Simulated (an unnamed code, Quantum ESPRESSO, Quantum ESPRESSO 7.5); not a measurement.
# Charging 2H-TaS2, 1 layer

Aim: potential against charge for 2H-TaS2, 1 layer facing a metal electrode, and the capacitance that follows.

Method: plane-wave DFT, LDA, GBRV ultrasoft pseudopotentials (geometry by the unnamed code with PAW datasets; geometry under PBE), in Quantum ESPRESSO 7.5.

## (1) The starting structure

The cell holds 3 atoms: 2 S and 1 Ta. Cell: a = 3.340 Å, b = 3.340 Å, c = 19.488 Å, α = 90.0°, β = 90.0°, γ = 120.0°. It derives from TaS2. Vacuum lies along c.

This run has no spin polarisation although its electron count is odd. A spin-polarised state was not tried and may lie lower.

## (2) Geometry from the unnamed code

A relaxation in the unnamed code fixes the structure of this slab for the runs on it.

File input.yaml:

```yaml
crystal:
  lattice:
    - [3.34, 0.0, 0.0]
    - [-1.67, 2.8925248486, 0.0]
    - [0.0, 0.0, 19.4879602444]
  atoms:
    - { symbol: S, position: [0.3333333333, 0.6666666667, 0.4105098686] }
    - { symbol: Ta, position: [0.0, 0.0, 0.5] }
    - { symbol: S, position: [0.3333333333, 0.6666666667, 0.5894901314] }
kpoints:
  mp_grid: { grid: [12, 12, 1] }
hamiltonian:
  xc: pbe
scf:
  occupations: { method: fermi_dirac, width: 0.05 }
  convergence: { dr2_threshold: 1.0e-08 }
efield:
  axis: 3
  dipole_correction: true
  ramp_position: 0.97
  ramp_width: 0.04
relax:
  f_tol: 0.01
  cell: { fix: [c, alpha, beta] }
output:
  write_potential: true
  write_density: true
  volumetric_format: npy
```

Launch:

```sh
> dft run input.yaml --threads 4 --pin off --max-ram 8192MiB --backend cpu --events-out ev --progress --plain --runs-dir out
```

Numbers of over 12 decimals in the logs are rounded to 6 here.

Log:

```text
Warning: relax.cell: scf.convergence.dr2_threshold = 1e-8 eV is looser than the 3e-10 eV advised for a relaxation that steers and ends on the stress (1e-10 eV for each atom of the cell: 3). What an SCF threshold leaves in a stress goes as its square root, and in the free energy as the threshold itself, and one threshold admits the most on a small cell: [figures from the program's tests cut] Set scf.convergence.dr2_threshold to 3e-10 eV or tighter. The threshold is an SCF's pass mark: one that does not reach it within its budget of iterations ends unconverged, or closes short of it on a stop that the run arms, and scf.convergence.dr2_threshold's page says what that costs each kind of run
Engine: dft, aarch64-unknown-linux-gnu
Pseudopotentials: kind: paw
Pseudopotential: S, paw, valence charge 6, recommended cutoff 420 eV (normal), S.paw
Pseudopotential: Ta, paw, valence charge 13, recommended cutoff 420 eV (normal), Ta.paw
Functional definition: PBE
  parameter kappa = 0.804
  parameter beta = 0.066725
  exchange = pbe_x(kappa = kappa, mu = beta*pi^2/3)
  correlation = pbe_c(beta = beta)
Crystal: 3 atoms, lattice volume = 188.274 Å³
Basis set: ecut = 420 eV, 3737 PW (Γ), exchange–correlation on 48×48×270 points (8 copies of the dense FFT grid, shifted against one another)
Bands: 17, of which v1, the nominal top of the filled ones, is band 13 counted from 1 (12 counted from 0)
Symmetry: 6 space group operations
k-points: 19 of 144 (time reversal used)
Non-local potential: S, projectors of the file, l = 0: 2, l = 1: 2, l = 2: 2
Non-local potential: Ta, projectors of the file, l = 0: 3, l = 1: 2, l = 2: 2, l = 3: 1
PAW form: soft (Blöchl's): semilocal exchange-correlation on the pseudo side does not see the compensation charge
PAW one-centre angular grid: S, 110 points (default); XC on 64 Gauss nodes
PAW one-centre angular grid: Ta, 590 points (default); XC on 64 Gauss nodes
Initial density: superposition of atomic densities (neutral atoms: chi_scale 0, normalization atom), corrected by the library's trained network
Initial wavefunctions: pseudopotential atomic-orbital guess
Functional: x = pbe(κ = 0.804, μ = 0.219515), c = pbe(β = 0.066725)
SCF iter   1: F=—  HF=-11739.063327 eV  |F-HF|=—  |Δ(HF+E_count)|=         —  Δρ=2.53e-3  dr2=3.19e-2  ethr=1.77e-3  p=0.000 e·Å  D=2.81e-4 V/Å  ΔV_dip=-0.01 eV  dr2_dipole=9.52e-7  V_vac-E_F(+/−)=5.64/5.65 eV  ⟨swp⟩=9.0  Hψ=2106  notcnv=0
efield: sawtooth ramp at fractional position 0.9700 (set: `efield.ramp_position`, or a place that a band, a saddle search or an elastic batch's reference lends), width 0.0400; the density the first Hamiltonian is built on has a dipole p = 0.000 e·Å; the dipole correction subtracts the counter field D = 2.81e-4 V/Å, which shifts the + side's vacuum level by -0.01 eV against the − side's; the planar-averaged density in the ramp window peaks in size at 3.3e-5 e/Å³
preconditioner: auto → LDOS  [metal: Δε(μ)=0.075 eV  Ē_g=7.992 eV  σ=0.050 eV  W_gap=0.36  n_scr=12 (ndim 8)  ℏωp=11.2 eV  f_vac=0.640  D(μ)=2.67/eV (n_scr^D=8)  β→1.0]
SCF iter   2: F=—  HF=-11739.069080 eV  |F-HF|=—  |Δ(HF+E_count)|=   5.75e-3  Δρ=9.38e-4  dr2=1.37e-3  ethr=1.27e-4  p=-0.000 e·Å  D=-6.80e-5 V/Å  ΔV_dip=0.00 eV  dr2_dipole=8.58e-8  V_vac-E_F(+/−)=5.88/5.88 eV  ⟨swp⟩=2.3  Hψ=656  notcnv=0
SCF iter   3: F=—  HF=-11739.069297 eV  |F-HF|=—  |Δ(HF+E_count)|=   2.17e-4  Δρ=4.34e-4  dr2=1.16e-3  ethr=5.47e-6  p=0.000 e·Å  D=1.03e-5 V/Å  ΔV_dip=-0.00 eV  dr2_dipole=5.00e-9  V_vac-E_F(+/−)=5.85/5.85 eV  ⟨swp⟩=2.6  Hψ=536  notcnv=0
SCF iter   4: F=—  HF=-11739.069242 eV  |F-HF|=—  |Δ(HF+E_count)|=   5.52e-5  Δρ=1.33e-4  dr2=3.76e-5  ethr=4.63e-6  p=-0.000 e·Å  D=-7.90e-6 V/Å  ΔV_dip=0.00 eV  dr2_dipole=2.14e-10  V_vac-E_F(+/−)=5.87/5.87 eV  ⟨swp⟩=2.2  Hψ=442  notcnv=0
SCF iter   5: F=—  HF=-11739.069128 eV  |F-HF|=—  |Δ(HF+E_count)|=   1.14e-4  Δρ=4.82e-5  dr2=5.20e-6  ethr=1.50e-7  p=-0.000 e·Å  D=-1.10e-6 V/Å  ΔV_dip=0.00 eV  dr2_dipole=1.06e-10  V_vac-E_F(+/−)=5.87/5.87 eV  ⟨swp⟩=2.3  Hψ=523  notcnv=0
SCF iter   6: F=—  HF=-11739.069101 eV  |F-HF|=—  |Δ(HF+E_count)|=   2.70e-5  Δρ=1.06e-5  dr2=1.26e-7  ethr=2.08e-8  p=-0.000 e·Å  D=-2.83e-6 V/Å  ΔV_dip=0.00 eV  dr2_dipole=9.69e-13  V_vac-E_F(+/−)=5.87/5.87 eV  ⟨swp⟩=2.0  Hψ=479  notcnv=0
SCF iter   7: F=—  HF=-11739.069101 eV  |F-HF|=—  |Δ(HF+E_count)|=   4.66e-7  Δρ=3.00e-6  dr2=1.14e-8  ethr=5.04e-10  p=-0.000 e·Å  D=-2.51e-6 V/Å  ΔV_dip=0.00 eV  dr2_dipole=9.33e-13  V_vac-E_F(+/−)=5.87/5.87 eV  ⟨swp⟩=2.8  Hψ=670  notcnv=0
SCF iter   8: F=-11739.069101 eV  HF=-11739.069101 eV  |F-HF|=2.06e-9  |Δ(HF+E_count)|=   5.62e-8  Δρ=4.61e-7  dr2=5.78e-10  ethr=4.00e-11  p=-0.000 e·Å  D=-2.94e-6 V/Å  ΔV_dip=0.00 eV  dr2_dipole=7.43e-13  V_vac-E_F(+/−)=5.87/5.87 eV  ⟨swp⟩=9.0  Hψ=2052  notcnv=0
SCF 1 converged in 8 iterations: F = -11739.069101 eV  dr2 = 5.78e-10
  greatest PAW one-centre occupation: 0.999 electrons in one spin orbital (limit 2), on the Ta atom at site 1 (counted from 0), in its partial waves of l = 0
relax step   1: F+E_penalty+E_count = -11739.06910144 eV  Δ(F+E_penalty+E_count) = +0.000e0 eV  max|allowed force component| = 2.561e0 eV/Å  Δτ_max = 0.0000 Å  P = -3.849 GPa  Ω = 188.274 Å³  fix = [c, alpha, beta]  reactions: c -7.602 GPa  (8 SCF iters, accepted)
Crystal: 3 atoms, lattice volume = 187.695 Å³
Basis set: ecut = 420 eV, 3713 PW (Γ), exchange–correlation on 48×48×270 points (8 copies of the dense FFT grid, shifted against one another)
Initial density: handed on by an earlier stage of this run
Initial wavefunctions: those handed on with the density
iter 1 solved again at ethr=1.03e-3 eV; its pass at ethr=3.10e-3 eV (dr2=2.58e-1 eV) is discarded
SCF iter   1: F=—  HF=-11739.619835 eV  |F-HF|=—  |Δ(HF+E_count)|=         —  Δρ=8.18e-3  dr2=3.05e-1  ethr=1.03e-3  p=-0.000 e·Å  D=-2.93e-6 V/Å  ΔV_dip=0.00 eV  dr2_dipole=3.90e-12  V_vac-E_F(+/−)=6.13/6.13 eV  ⟨swp⟩=1.0  Hψ=2498  notcnv=0
efield: sawtooth ramp at fractional position 0.9700 (set: `efield.ramp_position`, or a place that a band, a saddle search or an elastic batch's reference lends), width 0.0400; the density the first Hamiltonian is built on has a dipole p = -0.000 e·Å; the dipole correction subtracts the counter field D = -2.93e-6 V/Å, which shifts the + side's vacuum level by +0.00 eV against the − side's; the planar-averaged density in the ramp window peaks in size at 2.8e-6 e/Å³
[...]
SCF iter   2: F=—  HF=-11739.566173 eV  |F-HF|=—  |Δ(HF+E_count)|=   8.70e-4  Δρ=4.57e-4  dr2=5.76e-4  ethr=1.99e-5  p=-0.000 e·Å  D=-1.32e-5 V/Å  ΔV_dip=0.00 eV  dr2_dipole=6.13e-10  V_vac-E_F(+/−)=5.95/5.95 eV  ⟨swp⟩=2.0  Hψ=446  notcnv=0
SCF iter   3: F=—  HF=-11739.566140 eV  |F-HF|=—  |Δ(HF+E_count)|=   3.28e-5  Δρ=1.50e-4  dr2=1.08e-4  ethr=2.30e-6  p=-0.000 e·Å  D=-3.53e-6 V/Å  ΔV_dip=0.00 eV  dr2_dipole=3.15e-12  V_vac-E_F(+/−)=5.92/5.92 eV  ⟨swp⟩=2.0  Hψ=466  notcnv=0
SCF iter   4: F=—  HF=-11739.566132 eV  |F-HF|=—  |Δ(HF+E_count)|=   7.80e-6  Δρ=5.00e-5  dr2=1.20e-5  ethr=4.33e-7  p=-0.000 e·Å  D=-3.64e-6 V/Å  ΔV_dip=0.00 eV  dr2_dipole=1.05e-11  V_vac-E_F(+/−)=5.92/5.92 eV  ⟨swp⟩=2.1  Hψ=441  notcnv=0
SCF iter   5: F=—  HF=-11739.566022 eV  |F-HF|=—  |Δ(HF+E_count)|=   1.10e-4  Δρ=9.93e-6  dr2=2.39e-7  ethr=4.81e-8  p=-0.000 e·Å  D=-2.55e-6 V/Å  ΔV_dip=0.00 eV  dr2_dipole=1.87e-12  V_vac-E_F(+/−)=5.93/5.93 eV  ⟨swp⟩=2.5  Hψ=477  notcnv=0
SCF iter   6: F=—  HF=-11739.565988 eV  |F-HF|=—  |Δ(HF+E_count)|=   3.40e-5  Δρ=2.61e-6  dr2=1.14e-8  ethr=9.57e-10  p=-0.000 e·Å  D=-2.96e-6 V/Å  ΔV_dip=0.00 eV  dr2_dipole=5.44e-13  V_vac-E_F(+/−)=5.93/5.93 eV  ⟨swp⟩=2.3  Hψ=547  notcnv=0
SCF iter   7: F=-11739.565988 eV  HF=-11739.565988 eV  |F-HF|=1.26e-8  |Δ(HF+E_count)|=   3.11e-8  Δρ=9.12e-7  dr2=1.23e-9  ethr=4.00e-11  p=-0.000 e·Å  D=-2.67e-6 V/Å  ΔV_dip=0.00 eV  dr2_dipole=3.26e-13  V_vac-E_F(+/−)=5.93/5.93 eV  ⟨swp⟩=9.4  Hψ=2131  notcnv=0
SCF 3 converged in 7 iterations: F = -11739.565988 eV  dr2 = 1.23e-9
relax step   3: F+E_penalty+E_count = -11739.56598849 eV  Δ(F+E_penalty+E_count) = -4.417e-3 eV  max|allowed force component| = 6.684e-2 eV/Å  Δτ_max = 0.0170 Å  P = -0.142 GPa  Ω = 188.683 Å³  energy of the carried Pulay correction = -1.711e-5 eV  fix = [c, alpha, beta]  reactions: c -0.179 GPa  (7 SCF iters, accepted)
[...]
relax step   4: F+E_penalty+E_count = -11739.56632255 eV  Δ(F+E_penalty+E_count) = -3.341e-4 eV  max|allowed force component| = 2.157e-3 eV/Å  Δτ_max = 0.0029 Å  P = -0.002 GPa  Ω = 188.362 Å³  energy of the carried Pulay correction = -3.697e-6 eV  fix = [c, alpha, beta]  reactions: c -0.007 GPa  (5 SCF iters, accepted)
Initial wavefunctions: pseudopotential atomic-orbital guess (no wavefunctions were taken with the density)
iter 1 solved again at ethr=3.77e-7 eV; its pass at ethr=3.10e-3 eV (dr2=9.43e-5 eV) is discarded
SCF iter   1: F=—  HF=-11739.566457 eV  |F-HF|=—  |Δ(HF+E_count)|=         —  Δρ=1.88e-6  dr2=6.55e-9  ethr=3.77e-7  p=-0.000 e·Å  D=-2.79e-6 V/Å  ΔV_dip=0.00 eV  dr2_dipole=2.01e-14  V_vac-E_F(+/−)=5.93/5.93 eV  ⟨swp⟩=4.1  Hψ=3355  notcnv=0
efield: sawtooth ramp at fractional position 0.9700 (set: `efield.ramp_position`, or a place that a band, a saddle search or an elastic batch's reference lends), width 0.0400; the density the first Hamiltonian is built on has a dipole p = -0.000 e·Å; the dipole correction subtracts the counter field D = -2.79e-6 V/Å, which shifts the + side's vacuum level by +0.00 eV against the − side's; the planar-averaged density in the ramp window peaks in size at 2.7e-6 e/Å³
eigensolver tolerance schedule: the retry pair's looser diagonalisation over-reported the residual by 14399.86 of it (diagonalisation noise at an unbounded share of the residual, at the tolerance the schedule requests for it); recorded, not acted on — ethr = c·dr2/N_el stays at c = 1.0e-1
preconditioner: auto → LDOS  [metal: Δε(μ)=0.076 eV  Ē_g=8.631 eV  σ=0.050 eV  W_gap=0.36  n_scr=12 (ndim 8)  ℏωp=11.2 eV  f_vac=0.655  D(μ)=2.35/eV (n_scr^D=8)  β→1.0]
SCF iter   2: F=—  HF=-11739.566325 eV  |F-HF|=—  |Δ(HF+E_count)|=   1.33e-4  Δρ=1.09e-6  dr2=2.70e-9  ethr=2.62e-11  p=-0.000 e·Å  D=-2.59e-6 V/Å  ΔV_dip=0.00 eV  dr2_dipole=1.73e-14  V_vac-E_F(+/−)=5.93/5.93 eV  ⟨swp⟩=14.7  Hψ=2972  notcnv=0
SCF iter   3: F=-11739.566325 eV  HF=-11739.566325 eV  |F-HF|=2.84e-9  |Δ(HF+E_count)|=   3.79e-9  Δρ=4.08e-7  dr2=2.30e-10  ethr=1.08e-11  p=-0.000 e·Å  D=-2.88e-6 V/Å  ΔV_dip=0.00 eV  dr2_dipole=3.37e-13  V_vac-E_F(+/−)=5.93/5.93 eV  ⟨swp⟩=6.9  Hψ=2021  notcnv=0
SCF 5 converged in 3 iterations: F = -11739.566325 eV  dr2 = 2.30e-10
relax step   5: F+E_penalty+E_count = -11739.56632470 eV  Δ(F+E_penalty+E_count) = -2.144e-6 eV  max|allowed force component| = 2.130e-3 eV/Å  Δτ_max = 0.0000 Å  P = -0.001 GPa  Ω = 188.362 Å³  fix = [c, alpha, beta]  reactions: c -0.006 GPa  stress off target by 1.86e-3 GPa on what of the cell is left free  SCF on the basis re-selected at this cell (its energy is not comparable with the rows above)  (3 SCF iters)
basis re-selected at this cell: Δ(F+E_penalty+E_count) = -2.144e-6 eV, ΔP = +0.001 GPa vs the last step (what re-selecting the basis moved, of the pressure what is left beyond the Pulay correction that the steps carried, after the strain that the cell walked since its last selection, with what the two solves' SCF thresholds leave and, on support functions, any second-order correction that the steps lacked; it is no m [...]
SCF converged after 3 iterations
Free energy (F): -11739.566325 eV
Harris-Foulkes:  -11739.566325 eV  (|F-HF|=2.84e-9)
Internal energy: -11739.546913 eV  (E = F + TS)
E sigma→0 (E₀):  -11739.556619 eV
Entropy (-TS):   -0.019412 eV (-6.471 meV/atom)
Fermi energy:    -1.129693 eV
Dipole field:    D = -0.000002 V/Å  (p = -0.000002 e·Å, saw-weighted, corrected)
Work function:   Φ+ = 5.9272 eV   Φ− = 5.9272 eV
Levels:          The Fermi level and band energies are counted from a zero that moves with the ramp; work functions are not
--- Per-component energies (eV) ---
  E_band       = -458.743819
  E_kinetic    = 579.232000
  E_local      = -12686.900201  (includes V_loc(G=0)·N_el)
  E_nonlocal   = 70.958214
  E_hartree    = 6039.952310
  E_xc         = -412.787069
  E_vxc        = -379.021024  (∫ρ·V_xc dr)
  E_paw        = -9597.138042  (= ΣΔE_a)
  E_vpaw       = -122.917295  (= ΣTr[D̂ρ^β])
  E_aug_tail   = 0.000157  (compensation charges beyond the density's cutoff)
  E_efield     = 0.000000  (sawtooth field / dipole correction)
  E_vefield    = 0.000010  (∫n·V_field dr)
  E_ewald      = 4267.135717
  E_smearing   = -0.019412  (= −TS)
  E_closure    = -0.000000  (closes the sum)
  Σ components = -11739.566325   (vs F -11739.566325, Δ=0.00e0)
--- Forces (eV/Å), atoms counted from 1 ---
  atom   1  S      0.00000000     0.00000000     0.00212284
  atom   2  Ta     0.00000000    -0.00000000     0.00000648
  atom   3  S      0.00000000     0.00000000    -0.00212963
  max |Σ_I F_I| component: 3.19e-7 eV/Å
--- Stress (GPa, compression-positive) ---
        0.001860       0.000000      -0.000000
        0.000000       0.001860       0.000000
       -0.000000       0.000000      -0.005664
  P = ⅓ Tr σ = -0.0006 GPa (-0.006 kbar)
--- Band table (eV; the first three rows and the last of 19) ---
  k-point 0: bands = [... 9 lower, -2.6570, -2.4494, -2.4494, -0.1002, 2.0985, 2.0985, 2.1941, 2.1941]
  k-point 1: bands = [... 9 lower, -3.0746, -2.6049, -2.2310, -0.2020, 2.0315, 2.0455, 2.1315, 2.3055]
  k-point 2: bands = [... 9 lower, -3.2512, -2.9720, -2.2104, -0.5649, 1.8632, 2.0098, 2.1212, 2.7989]
  k-point 18: bands = [... 9 lower, -4.5922, -3.8452, -2.8841, -0.4551, 1.2024, 3.1117, 3.5659, 4.6571]
--- Relaxed structure (4 steps of the walk, 4 accepted, 1 SCFs on fresh bases) ---
  F+E_penalty+E_count = -11739.56632470 eV   max|allowed force component| = 2.130e-3 eV/Å   (the final SCF, on the basis selected at the relaxed cell)
  cell:  # Å, volume = 188.3621 Å³
    - [3.340783, 0.0, 0]
    - [-1.670391, 2.893203, 0]
    - [0, 0, 19.4879602444]
  atoms:
    - { symbol: S, position: [0.333333, 0.666667, 0.419786] }
    - { symbol: Ta, position: [0, -2.8783559898885975e-17, 0.500000] }
    - { symbol: S, position: [0.333333, 0.666667, 0.580214] }
```

Run time: 6 s. Hardware: 4 threads of Arm Neoverse V2, shared host; peak memory 0.45 GiB; 21 s of CPU time.

Relaxation path:

| step | energy less that of the first step (eV) | largest force component (eV/Å) | pressure (GPa) | volume (Å³) |
| --- | --- | --- | --- | --- |
| 1 | 0.0000 | 2.5612 | -3.85 | 188.27 |
| 2 | -0.4925 | 0.2825 | 0.52 | 187.70 |
| 3 | -0.4969 | 0.0668 | -0.14 | 188.68 |
| 4 | -0.4972 | 0.0022 | 0.00 | 188.36 |
| 5* | -0.4972 | 0.0021 | 0.00 | 188.36 |

Relaxation steps marked * repeat the geometry before them on a plane-wave basis chosen anew for their cell, so energy and pressure can jump there.

| cell as run | before | after | change |
| --- | --- | --- | --- |
| a (Å) | 3.340 | 3.341 | +0.0 % |
| b (Å) | 3.340 | 3.341 | +0.0 % |

The atoms that moved most (Å, along periodic axes as changes of fractional coordinates times the final cell, across vacuum about the mean position):

| atom | dx | dy | dz | length |
| --- | --- | --- | --- | --- |
| S1 | 0.000 | 0.000 | 0.181 | 0.181 |
| S3 | 0.000 | 0.000 | -0.181 | 0.181 |

The relaxed structure:

```xyz
3
Lattice="3.3408 0.0000 0.0000 -1.6704 2.8932 0.0000 0.0000 0.0000 19.4880" Properties=species:S:1:pos:R:3
S     0.0000    1.9288    8.1808
Ta    0.0000    0.0000    9.7440
S     0.0000    1.9288   11.3072
```

This step gave:

```
free energy                     : -11739.5663 eV
energy at zero smearing         : -11739.5566 eV
smearing term TS                : 0.01941 eV
Fermi energy                    : -1.130 eV
symmetry operations             : 6
work function of the upper face : 5.927 eV
work function of the lower face : 5.927 eV
dipole along the normal         : -2.16e-6 e·Å
```

[end of part 1 of 5]

[Logs are printed without paths, hosts, clocks, repeated set-up lines and the standing remarks that a program may print on its own settings, such as how far it seeks lower states.]

[Hosts, paths, dates, database ids (printed as entryN), source tags and the programs' standing remarks are cut or masked in the printed files.]

[Maps of the electrostatic potential energy from the unnamed code leave out the sawtooth potential of an applied field or a dipole correction, so their vacuum need not be flat; planar profiles and work functions include it.]
